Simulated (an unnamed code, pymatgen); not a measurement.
# Simulating diffraction from LaFe2Pb2

Wanted: positions, intensities and indices of the lines of LaFe2Pb2. The structure is made up (other elements in a known structure type) and was relaxed with DFT (PBEsol) in that symmetry; it need not be stable.

Library: pymatgen 2026.9.24; kinematic powder neutron diffraction, constant wavelength, bound coherent scattering lengths of natural elements, Lorentz factor 1/(sin² θ cos θ), nuclear scattering alone.

## Run 1: neutrons of λ = 1.494 Å

run.py:

```python
from pymatgen.analysis.diffraction.neutron import NDCalculator
from pymatgen.core import Lattice, Structure

s = Structure.from_spacegroup(
    "I4/mmm", Lattice.tetragonal(4.31485, 12.02286),
    ["Pb", "La", "Fe"],
    [[0, 0, 0.37582],
     [0, 0, 0],
     [0, 0.5, 0.25]], tol=1e-3)
print(s.composition.formula, "|", len(s), "sites | density %.3f g/cm^3" % s.density)
calc = NDCalculator(wavelength=1.494, debye_waller_factors={"Pb": 0.57, "La": 0.5, "Fe": 0.67})
pat = calc.get_pattern(s, two_theta_range=(5, 75))
print("2theta      d       I   hkl x multiplicity")
for tt, d, i, hkls in zip(pat.x, pat.d_hkls, pat.y, pat.hkls):
    if i >= 0.1:
        print("%7.3f %7.4f %7.2f  " % (tt, d, i) + " ".join("(" + " ".join(map(str, h["hkl"])) + ")x%d" % h["multiplicity"] for h in hkls))
```

```console
$ python run.py
```

```text
La2 Fe4 Pb4 | 10 sites | density 9.866 g/cm^3
2theta      d       I   hkl x multiplicity
 14.276  6.0114   17.88  (0 0 2)x2
 21.198  4.0612    7.84  (1 0 1)x8
 28.344  3.0511    5.70  (1 1 0)x4
 28.781  3.0057    2.82  (0 0 4)x2
 29.475  2.9364   71.28  (1 0 3)x8
 31.872  2.7207  100.00  (1 1 2)x8
 40.516  2.1574   89.04  (2 0 0)x4
 40.836  2.1412   71.70  (1 1 4)x8
 41.665  2.1004   38.51  (1 0 5)x8
 43.169  2.0306    7.98  (2 0 2)x8
 43.776  2.0038    2.25  (0 0 6)x2
 46.167  1.9053    3.43  (2 1 1)x16
 50.454  1.7527    3.80  (2 0 4)x8
 50.891  1.7386   50.49  (2 1 3)x16
 52.975  1.6749   35.89  (1 1 6)x8
 55.824  1.5958    0.95  (1 0 7)x8
 58.637  1.5255   44.92  (2 2 0)x4
 59.518  1.5050   40.16  (2 1 5)x16
 59.610  1.5029   21.80  (0 0 8)x2
 60.688  1.4787    4.18  (2 2 2)x8
 61.165  1.4682    4.77  (2 0 6)x8
 63.077  1.4281    0.97  (3 0 1)x8
 66.386  1.3645    2.49  (3 1 0)x8
 66.614  1.3603    2.29  (2 2 4)x8
 66.982  1.3537   15.63  (3 0 3)x8
 67.295  1.3482    2.43  (1 1 8)x8
 68.304  1.3306   48.68  (3 1 2)x16
 71.218  1.2830    1.24  (2 1 7)x16
 71.658  1.2761    0.95  (1 0 9)x8
 73.917  1.2424   49.20  (3 1 4)x16
 74.485  1.2343   13.89  (3 0 5)x8
 74.567  1.2332   60.05  (2 0 8)x8
```

It took 1.1 s on 4 threads of Arm Neoverse V2, with other jobs on the host, peak memory 0.18 GiB.

32 lines are printed; the strongest is 112 at 31.87° (d = 2.721 Å).

## Run 2: neutrons of λ = 1.494 Å

Changes to run.py:

```diff
@@ -6 +6 @@
-    ["Pb", "La", "Fe"],
+    [{"Pb": 0.75, "La": 0.25}, {"La": 0.5, "Pb": 0.5}, "Fe"],
```

```console
$ python run.py
```

```text
La2 Fe4 Pb4 | 10 sites | density 9.866 g/cm^3
2theta      d       I   hkl x multiplicity
 14.276  6.0114   15.32  (0 0 2)x2
 21.198  4.0612    4.90  (1 0 1)x8
 28.344  3.0511    5.47  (1 1 0)x4
 28.781  3.0057    3.51  (0 0 4)x2
 29.475  2.9364   69.53  (1 0 3)x8
 31.872  2.7207  100.00  (1 1 2)x8
 40.516  2.1574   85.45  (2 0 0)x4
 40.836  2.1412   63.60  (1 1 4)x8
 41.665  2.1004   37.49  (1 0 5)x8
 43.169  2.0306    6.85  (2 0 2)x8
 43.776  2.0038    1.94  (0 0 6)x2
 46.167  1.9053    2.16  (2 1 1)x16
 50.454  1.7527    4.70  (2 0 4)x8
 50.891  1.7386   49.23  (2 1 3)x16
 52.975  1.6749   35.95  (1 1 6)x8
 55.824  1.5958    0.58  (1 0 7)x8
 58.637  1.5255   43.11  (2 2 0)x4
 59.518  1.5050   39.08  (2 1 5)x16
 59.610  1.5029   20.92  (0 0 8)x2
 60.688  1.4787    3.60  (2 2 2)x8
 61.165  1.4682    4.12  (2 0 6)x8
 63.077  1.4281    0.62  (3 0 1)x8
 66.386  1.3645    2.39  (3 1 0)x8
 66.614  1.3603    2.82  (2 2 4)x8
 66.982  1.3537   15.24  (3 0 3)x8
 67.295  1.3482    2.33  (1 1 8)x8
 68.304  1.3306   48.58  (3 1 2)x16
 71.218  1.2830    0.76  (2 1 7)x16
 71.658  1.2761    0.63  (1 0 9)x8
 73.917  1.2424   43.81  (3 1 4)x16
 74.485  1.2343   13.51  (3 0 5)x8
 74.567  1.2332   57.63  (2 0 8)x8
```

Run time: 1.1 s on 4 threads of Arm Neoverse V2 (shared host), peak memory 0.18 GiB.

32 lines are printed; the strongest is 112 at 31.87° (d = 2.721 Å), with La on site 2 exchanged with Pb on site 1, x = 0.5.

**Reading.** The cell of run 1 is tetragonal, I4/mmm. All indices obey h+k+l=2n, so the lattice is body-centred (I). The space group sets no further condition on zones or rows. Absences alone leave I4, I-4, I4/m, I422, I4mm, I-4m2, I-42m and I4/mmm; intensities must choose among them.

[Logs are printed without paths, hosts, clocks, repeated set-up lines and the standing remarks that a program may print on its own settings, such as how far it seeks lower states.]

[A formula made up here can match a known compound.]
